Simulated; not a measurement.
# Lattice dynamics of BeSe (model cell, started as CsCl type), part 2 of 2

The cell of BeSe (model cell, started as CsCl type) is at rest. What are its phonons? After the zone centre comes a 4×4×4 q mesh on a 16×16×16 k mesh.

DFT PBEsol, scalar-relativistic, plane waves, PAW; PAW set soft_1.

So far. Step 2 (Modes at Γ): Before it was imposed, the acoustic sum rule was missed by 1.2e-5 eV/Å². Small misses are needed for a sound result but don't prove that mesh and cutoff are converged. The lowest optical mode is imaginary, 231.6i cm⁻¹, so the energy falls along it.

The structure was built from a prototype and need not be the compound's stable phase.

## Step 3: Phonons on a q mesh

Stability and thermal properties need the whole zone. Linear response on a 4×4×4 q mesh gives force constants as far as a supercell of that size would.

Contents of input.yaml:

```yaml
crystal:
  lattice:
    - [3.0656535084, 0.0, 0.0]
    - [0.0, 3.0656535084, 0.0]
    - [0.0, 0.0, 3.0656535084]
  atoms:
    - { symbol: Be, position: [0.0, 0.0, 0.0] }
    - { symbol: Se, position: [0.5, 0.5, 0.5] }
kpoints:
  mp_grid: { grid: [16, 16, 16] }
hamiltonian:
  xc: pbesol
  pseudopotentials: { kind: paw, paw: { folder: soft_1 }, xc_functional: pbe }
scf:
  occupations: { method: methfessel_paxton, width: 0.2 }
output:
  eigenvalues: true
phonons:
  method: dfpt
  qmesh: [4, 4, 4]
  temperatures: { t_max: 1000, t_step: 50 }
  qpath:
    path:
      - [[0.0, 0.0, 0.0], [0.0, 0.5, 0.0], [0.5, 0.5, 0.0], [0.0, 0.0, 0.0], [0.5, 0.5, 0.5], [0.0, 0.5, 0.0]]
      - [[0.5, 0.5, 0.5], [0.5, 0.5, 0.0]]
    npoints: 10
```

Run with:

```sh
> dft run input.yaml --threads 4 --pin off --max-ram 10240MiB --backend cpu --events-out ev --progress --plain --runs-dir out
```

Numbers of over 12 decimals in the logs are rounded to 6 here.

Output:

```text
[...]
Crystal: 2 atoms, lattice volume = 28.812 Å³
Basis set: ecut = 420 eV, 587 PW (Γ), exchange–correlation on 48×48×48 points (8 copies of the dense FFT grid, shifted against one another)
Bands: 13, of which v1, the nominal top of the filled ones, is band 9 counted from 1 (8 counted from 0)
Symmetry: 48 space group operations
k-points: 165 of 4096
[...]
SCF iter   1: F=—  HF=-5513.646141 eV  |F-HF|=—  |Δ(HF+E_count)|=         —  Δρ=1.96e-2  dr2=2.81e-2  ethr=3.10e-3  ⟨swp⟩=5.9  Hψ=11744  notcnv=0
[...]
SCF iter   9: F=-5513.645155 eV  HF=-5513.645155 eV  |F-HF|=3.64e-12  |Δ(HF+E_count)|=  2.00e-11  S|Δr|=    0.00e0  Δρ=4.33e-8  dr2=7.81e-13  ethr=1.00e-12  ⟨swp⟩=4.8  Hψ=7920  notcnv=0
SCF 1 converged in 9 iterations: F = -5513.645155 eV  dr2 = 7.81e-13
[...]
iter 1 solved again at ethr=8.94e-7 eV; its pass at ethr=3.10e-3 eV (dr2=1.61e-4 eV) is discarded
SCF iter   1: F=—  HF=-5513.645155 eV  |F-HF|=—  |Δ(HF+E_count)|=         —  Δρ=1.02e-6  dr2=1.12e-10  ethr=8.94e-7  ⟨swp⟩=2.0  Hψ=16557  notcnv=0
eigensolver tolerance schedule: the retry pair's looser diagonalisation over-reported the residual by 1435348.90 of it (diagonalisation noise at an unbounded share of the residual, at the tolerance the schedule requests for it); recorded, not acted on — ethr = c·dr2/N_el stays at c = 1.0e-1
[...]
SCF iter   2: F=—  HF=-5513.645155 eV  |F-HF|=—  |Δ(HF+E_count)|=   3.22e-8  S|Δr|=    0.00e0  Δρ=6.15e-7  dr2=6.15e-11  ethr=1.00e-12  ⟨swp⟩=3.1  Hψ=5026  notcnv=0
[...]
SCF iter   4: F=-5513.645155 eV  HF=-5513.645155 eV  |F-HF|=2.73e-12  |Δ(HF+E_count)|=  1.73e-11  S|Δr|=    0.00e0  Δρ=2.23e-7  dr2=5.49e-12  ethr=1.00e-12  ⟨swp⟩=3.0  Hψ=5067  notcnv=0
SCF 2 converged in 4 iterations: F = -5513.645155 eV  dr2 = 5.49e-12
phonons: the bands overlap, so this run is a metal and interpolates without the dipole-dipole term. If the crystal is really an insulator or semiconductor, its LO-TO splitting is missing
NSCF: frozen V_eff on 165 k-points
[...]
DFPT response loops at q = (0, 0, 0) (fractional): preconditioner auto → Kerker (q_TF=auto, 2.523 Å⁻¹) (partly filled bands, converged f_vac=0.000); β = 1.00, the filter's whole step (`scf.mixing.beta` (0.50) is not read by the response loops under this deck's `scf.mixing.preconditioner`; to damp them name `kerker` or `kerker_dos`, under which they read `scf.mixing.beta`, and type it under 1.00, their step now; both keys bind the ground state too); Broyden in place of MSR1
[...]
SCF converged after 9 iterations
[...]
Free energy (F): -5513.645155 eV
[...]
Internal energy: -5513.643316 eV  (E = F + TS)
E sigma→0 (E₀):  -5513.644696 eV
Entropy (-TS):   -0.001839 eV (-0.920 meV/atom)
Fermi energy:    10.422492 eV
[...]
--- Band table (eV; the first three rows and the last of 165) ---
  k-point 0: bands = [... 5 lower, -5.6862, 8.9194, 8.9194, 8.9194, 11.2861, 15.3972, 15.3972, 19.9204]
  k-point 1: bands = [... 5 lower, -5.6411, 8.3305, 8.9686, 8.9686, 11.5854, 15.4553, 15.8291, 19.7419]
  k-point 2: bands = [... 5 lower, -5.5081, 7.1597, 9.1146, 9.1146, 12.0095, 15.6290, 16.9805, 19.2396]
  k-point 164: bands = [... 5 lower, -0.9190, 6.1128, 6.1128, 6.1128, 9.8553, 9.8553, 9.8553, 13.1082]
--- Phonons (Γ-DFPT): 2 representative perturbations + reference (Σ response iterations 6) ---
  ASR residual: 8.776e-6 → 0.000e0 eV/Å²; symmetrization residual: 4.761e-8 eV/Å²
  ASR residual per site (eV/Å²): 8.78e-6 6.14e-6
  Γ frequencies (cm⁻¹): -231.55 -231.55 -231.55 0.00 0.00 0.00
--- Phonons (arbitrary-q DFPT): 10 irreducible q on the 4×4×4 mesh ---
  q = [0.0000, 0.0000, 0.0000] (star 1, of the zone-centre solve; hermiticity 5.97e-8, symmetrization 2.55e-11): -231.55 -231.55 -231.55 -0.00 -0.00 0.00
  q = [0.0000, 0.0000, 0.2500] (star 6, 4 solved perturbations in 4032 linear systems a pass and spin channel, the states on 1296 of 4096 k-point pairs; hermiticity 8.36e-8, symmetrization 3.61e-12): -195.35 -195.35 -193.89 -37.83 -37.83 114.45
[...]
q = [0.0000, 0.2500, -0.5000] (star 12, 6 solved perturbations on 1296 of 4096 k-point pairs; hermiticity 6.50e-8, symmetrization 1.59e-14): -217.40 -208.12 -192.92 -169.27 43.65 149.98
[...]
sum rule: each row above includes the acoustic sum rule's correction from the zone centre's row sums; it moved no ω² by more than (0.51 cm⁻¹)²
  mesh force constants: q→R imaginary residual 2.07e-18; ASR residual 8.776e-6 → 0.000e0 eV/Å²; symmetrization residual 7.105e-15 eV/Å²
  interpolated dispersion: 62 rows × 6 modes
  density of states and harmonic sums: on the 20×20×20 q-mesh, interpolated from the force constants of a 4×4×4 supercell (no non-analytic term)
  largest difference from the sums on the solved wave vectors: F 5.31e-2 eV, S 6.55e-5 and C_V 1.65e-5 eV/K
  zero-point energy: 0.014365 eV/cell   skipped modes (ω ≤ 0): 1050, of them read as no rigid motion or as one in doubt: 1047 (3.731e0 modes/cell left out, lowest -294.66 cm⁻¹)   left out of the sums: 6.22e-1 of the cell's modes: C_V's classical limit lies that fraction below 3 k_B per atom; for a crystal, a wire or a layer, F and S can be off by more, and a phonons.interpolated_qmesh denser along its periods is the remedy for the sampling
```

It took 4 min on 4 threads of Intel Xeon Platinum 8488C (Sapphire Rapids), shared host; peak memory 2.3 GiB.

Numbers from this step:

- sum-rule residual before enforcement: 8.78e-6 eV/Å²
- lowest frequency on the path: -294.7 cm⁻¹
- highest frequency on the path or at a solved wavevector: 168.6 cm⁻¹
- lowest mode on the q mesh (acoustic modes at Γ apart): -294.7 cm⁻¹

Frequencies (cm⁻¹) solved at each irreducible wavevector; negative means imaginary. Frequencies by wavevector, by row:

| q in reciprocal lattice units | star | mode 1 | mode 2 | mode 3 | mode 4 | mode 5 | mode 6 |
| --- | --- | --- | --- | --- | --- | --- | --- |
| 0 0 0 | 1 | -231.6 | -231.6 | -231.6 | 0 | 0 | 0 |
| 0 0 0.25 | 6 | -195.3 | -195.3 | -193.9 | -37.8 | -37.8 | 114.5 |
| 0 0 -0.5 | 3 | -176.2 | -176.2 | -44.3 | -44.3 | 129.7 | 168.2 |
| 0 0.25 0.25 | 12 | -237.9 | -237.2 | -112.4 | -84.4 | 97.3 | 116.6 |
| 0 0.25 -0.5 | 12 | -217.4 | -208.1 | -192.9 | -169.3 | 43.6 | 150 |
| 0 -0.5 -0.5 | 3 | -294.7 | -283.5 | -246.4 | -246.4 | 140.1 | 140.1 |
| 0.25 0.25 0.25 | 8 | -165.5 | -165.5 | -116.4 | -80.7 | 93.8 | 93.8 |
| 0.25 0.25 -0.5 | 12 | -251.3 | -233.7 | -111.6 | 101.2 | 102.6 | 137.3 |
| 0.25 -0.5 -0.5 | 6 | -150.5 | -148.2 | -148.2 | -136.9 | 138.3 | 138.3 |
| -0.5 -0.5 -0.5 | 1 | 40.5 | 40.5 | 40.5 | 154.7 | 154.7 | 154.7 |

Interpolated from a 4×4×4 q mesh. The phonon branches at the labelled points (cm⁻¹):

| point | branch 1 | branch 2 | branch 3 | branch 4 | branch 5 | branch 6 |
| --- | --- | --- | --- | --- | --- | --- |
| Γ | -232 | -232 | -232 | 0 | 0 | 0 |
| halfway | -195 | -195 | -194 | -38 | -38 | 114 |
| X | -176 | -176 | -44 | -44 | 130 | 168 |
| halfway | -217 | -208 | -193 | -169 | 44 | 150 |
| M | -295 | -284 | -246 | -246 | 140 | 140 |
| halfway | -238 | -237 | -112 | -84 | 97 | 117 |
| Γ | -232 | -232 | -232 | 0 | 0 | 0 |
| halfway | -166 | -166 | -116 | -81 | 94 | 94 |
| R | 40 | 40 | 40 | 155 | 155 | 155 |
| halfway | -251 | -234 | -112 | 101 | 103 | 137 |
| X | -176 | -176 | -44 | -44 | 130 | 168 |
| jump to R | 40 | 40 | 40 | 155 | 155 | 155 |
| halfway | -150 | -148 | -148 | -137 | 138 | 138 |
| M | -295 | -284 | -246 | -246 | 140 | 140 |

The phonon branches as a text plot (rows in cm⁻¹):

```
    159 |     ******                         *****    *****
    140 |    *      ******                  *   *** **    *******
    120 |   *  ***    *  ******      **    * *   ***    **
    101 |            *    *  * *       **** *       *      *
     82 |           *         *     *  *   *         * *
     62 |  *      *        **  **    **          *   **
     43 | *                        *     **  ****     *   *
     24 |*         *            **  *       *     *
      5 |***                    ****            *
    -15 |
    -34 |   *              **  *                       **
    -53 |    *****                           *           * **
    -73 |        *            *         *  *       *
    -92 |                    *                   *      *
   -111 |     *   *          *          *           *       *
   -131 |         *       *   *        * **          *       *
   -150 |          *       **               *     *   *      *
   -169 |    *******           *     ** *         *    ***
   -189 |   **    * *               *  * **            *
   -208 |  *       ***   **     *          *       *  *       *
   -227 |***        *** *     *********            ***        **
   -246 |           * ***********                   **          *
   -266 |            **   *                                    *
   -285 |             ****                                      *
         Γ      X      M          Γ            R        X|R     M
```

The phonon density of states has structure finer than the step of the table below, so its rows give means over 20 cm⁻¹, whole bins alone (the curve runs from -298 to 168 cm⁻¹). Peaks (cm⁻¹: height): -232.5: 0.0394, 137.5: 0.0443.

Tetrahedra on a 20×20×20 mesh, mean over bins of 5 cm-1. Interpolated from a 4×4×4 q mesh. Phonon density of states against wavenumber; means over each step:

wavenumber (cm⁻¹), phonon density of states (1/cm⁻¹/cell) and a bar:
```
     -280     0.0018 
     -260     0.0083 #######
     -240     0.0283 ############################
     -220     0.0291 #############################
     -200     0.0217 #####################
     -180     0.0201 ###################
     -160     0.0143 #############
     -140     0.0119 ###########
     -120     0.0117 ##########
     -100     0.0081 #######
      -80     0.0092 ########
      -60     0.0091 ########
      -40     0.0063 #####
      -20     0.0047 ###
        0     0.0046 ###
       20     0.0058 ####
       40     0.0095 ########
       60     0.0115 ##########
       80     0.0121 ###########
      100     0.0115 ##########
      120     0.0234 #######################
      140     0.0305 ##############################
```

Phonopy on the run's constants, 19x19x19 mesh, Gaussian sigma 3.5 cm-1. Interpolated from a 4×4×4 q mesh. Partial phonon density of states against wavenumber; read off at these points; values in 1/cm⁻¹/cell:

| wavenumber (cm⁻¹) | Be | Se |
| --- | --- | --- |
| -300.0 | 0 | 2.3e-5 |
| -290.0 | 2.6e-5 | 4.0e-4 |
| -280.0 | 7.2e-4 | 0.00114 |
| -270.0 | 0.00216 | 0.00156 |
| -260.0 | 0.00600 | 0.00295 |
| -250.0 | 0.0119 | 0.00375 |
| -240.0 | 0.0235 | 0.00630 |
| -235.2 | 0.0299 | 0.008 |
| -230.0 | 0.0260 | 0.00811 |
| -220.0 | 0.0223 | 0.00756 |
| -210.0 | 0.0159 | 0.00684 |
| -200.0 | 0.0139 | 0.00724 |
| -190.0 | 0.0114 | 0.00728 |
| -180.0 | 0.0109 | 0.00920 |
| -174.0 | 0.00862 | 0.0109 |
| -170.0 | 0.00905 | 0.0102 |
| -160.0 | 0.00645 | 0.00619 |
| -150.0 | 0.00920 | 0.00788 |
| -140.0 | 0.00428 | 0.00315 |
| -130.0 | 0.00562 | 0.00552 |
| -122.1 | 0.00654 | 0.00691 |
| -120.0 | 0.00649 | 0.00572 |
| -110.0 | 0.00525 | 0.00390 |
| -100.0 | 0.00506 | 0.00595 |
| -90.0 | 0.00475 | 0.00394 |
| -80.0 | 0.00518 | 0.00495 |
| -70.0 | 0.00495 | 0.00511 |
| -60.0 | 0.00502 | 0.00371 |
| -50.0 | 0.00448 | 0.00459 |
| -40.0 | 0.00327 | 0.00271 |
| -30.0 | 0.00193 | 0.00295 |
| -20.0 | 0.00197 | 0.00302 |
| -10.0 | 0.00105 | 0.00154 |
| 0.0 | 6.5e-4 | 7.6e-4 |
| 10.0 | 0.00142 | 0.00222 |
| 20.0 | 0.00189 | 0.00254 |
| 30.0 | 0.00267 | 0.00434 |
| 40.0 | 0.00425 | 0.00485 |
| 50.0 | 0.00582 | 0.00726 |
| 60.0 | 0.00596 | 0.00647 |
| 64.4 | 0.00745 | 0.00762 |
| 70.0 | 0.00527 | 0.00709 |
| 80.0 | 0.00510 | 0.00601 |
| 90.0 | 0.00458 | 0.00786 |
| 100.0 | 0.00372 | 0.00614 |
| 110.0 | 0.00602 | 0.0108 |
| 120.0 | 0.00675 | 0.0163 |
| 130.0 | 0.00752 | 0.0249 |
| 134.7 | 0.00798 | 0.0285 |
| 137.7 | 0.00737 | 0.0305 |
| 140.0 | 0.00649 | 0.0299 |
| 150.0 | 0.00258 | 0.0109 |
| 160.0 | 4.6e-4 | 0.00581 |
| 170.0 | 6.6e-5 | 0.00121 |
| 180.0 | 0 | 1.7e-6 |

Second derivatives of the energy by pair, one row for each kind of neighbour of each atom listed. Each entry sums the pair over the periodic images of the supercell that the q mesh stands for, and in a polar crystal it holds the long-range dipole part too. Force constants by pair, by row:

| atom | neighbour | distance (Å) | third of the trace (eV/Å²) | along the pair's line (eV/Å²) |
| --- | --- | --- | --- | --- |
| Be1 | itself | 0 | -0.85 | – |
| Be1 | Se | 2.655 | 0.319 | 0.8089 |
| Be1 | Be | 3.066 | -0.0354 | -0.1302 |
| Be1 | Be | 4.335 | 0.0391 | 0.0536 |
| Be1 | Se | 5.084 | -0.0258 | -0.0419 |
| Be1 | Be | 5.31 | -0.1434 | -0.4127 |
| Be1 | Be | 6.131 | -0.0333 | -0.0808 |
| Be1 | Se | 6.681 | -0.0218 | -0.0862 |
| Be1 | Be | 6.855 | 0.0076 | 0.0246 |
| Se2 | itself | 0 | -1.997 | – |
| Se2 | Be | 2.655 | 0.319 | 0.8089 |
| Se2 | Se | 3.066 | -0.1608 | -3.506 |
| Se2 | Se | 4.335 | 0.2816 | 0.7014 |
| Se2 | Be | 5.084 | -0.0258 | -0.0419 |
| Se2 | Se | 5.31 | -0.1399 | -0.2358 |
| Se2 | Se | 6.131 | -0.4132 | -0.2111 |
| Se2 | Be | 6.681 | -0.0218 | -0.0862 |
| Se2 | Se | 6.855 | 0.0343 | 0.1631 |

Symmetry leaves 10 wavevectors to solve. The lowest mode among them, the acoustic zeros apart, lies at q = (0, -0.5, -0.5) and is imaginary, 294.7i cm⁻¹, so the energy falls along it.

## Step 4: Isotope substitution

An isotope changes the mass and not the force constants, so no new electronic calculation is needed; the shifts show which modes move this element.

The same force constants with the mass of Se changed from 78.971 to 81.917 u (phonopy, no LO-TO term). Both lists are sorted by frequency; levels can cross, so a row need not hold one and the same mode. Modes under 3 cm⁻¹ are left out. Isotope shifts, by row:

| q | rank | natural mass (cm⁻¹) | changed mass (cm⁻¹) |
| --- | --- | --- | --- |
| 0 0 0 | 1 | -231.6 | -231.1 |
| 0 0 0 | 2 | -231.6 | -231.1 |
| 0 0 0 | 3 | -231.6 | -231.1 |
| 0 0 0.25 | 1 | -195.3 | -194.2 |
| 0 0 0.25 | 2 | -195.3 | -194.2 |
| 0 0 0.25 | 3 | -193.9 | -193.5 |
| 0 0 0.25 | 4 | -37.83 | -37.37 |
| 0 0 0.25 | 5 | -37.83 | -37.37 |
| 0 0 0.25 | 6 | 114.5 | 112.6 |
| 0 0 -0.5 | 1 | -176.2 | -172.9 |
| 0 0 -0.5 | 2 | -176.2 | -172.9 |
| 0 0 -0.5 | 3 | -44.28 | -44.28 |
| 0 0 -0.5 | 4 | -44.28 | -44.28 |
| 0 0 -0.5 | 5 | 129.7 | 129.7 |
| 0 0 -0.5 | 6 | 168.2 | 165.2 |
| 0 0.25 0.25 | 1 | -237.9 | -237.7 |
| 0 0.25 0.25 | 2 | -237.2 | -235.8 |
| 0 0.25 0.25 | 3 | -112.4 | -111 |
| 0 0.25 0.25 | 4 | -84.37 | -83.4 |
| 0 0.25 0.25 | 5 | 97.27 | 95.62 |
| 0 0.25 0.25 | 6 | 116.6 | 115.8 |

A mode of this element alone would shift by -1.81 %.

## Step 5: What came out

- space group (within 0.01 Å): Pm-3m
- volume per atom: 14.4 Å³
- electronic character: no gap on this mesh
- highest optical mode at the zone centre (no LO-TO term): -232 cm⁻¹
- lowest optical zone-centre mode: -232 cm⁻¹
- lowest mode on the q mesh (acoustic modes at Γ apart): -295 cm⁻¹
- highest frequency on the path or at a solved wavevector: 169 cm⁻¹
- imaginary modes on the 4×4×4 q mesh: yes

**Reading.** Modes are clearly imaginary (beyond 10i cm⁻¹) at 9 of the 10 irreducible wavevectors, most at q = (0, -0.5, -0.5) (294.7i cm⁻¹), so this structure is not a minimum of the energy. The optical modes at Γ form one degenerate level at -232 cm⁻¹ (negative means imaginary). With no gap, or one that is small against the smearing, the frequencies hang on the k mesh and the smearing, most of all near Kohn anomalies. The PAW files were made for PBE and serve the other functionals too. The starting cell was built on a prototype and not taken from a measurement, so the phase need not exist. These are harmonic frequencies at zero temperature: anharmonic shifts, linewidths and thermal expansion are left out.

[Logs are printed without paths, hosts, clocks, repeated set-up lines and the standing remarks that a program may print on its own settings, such as how far it seeks lower states.]

[Hosts, paths, dates, database ids (printed as entryN), source tags and the programs' standing remarks are cut or masked in the printed files.]
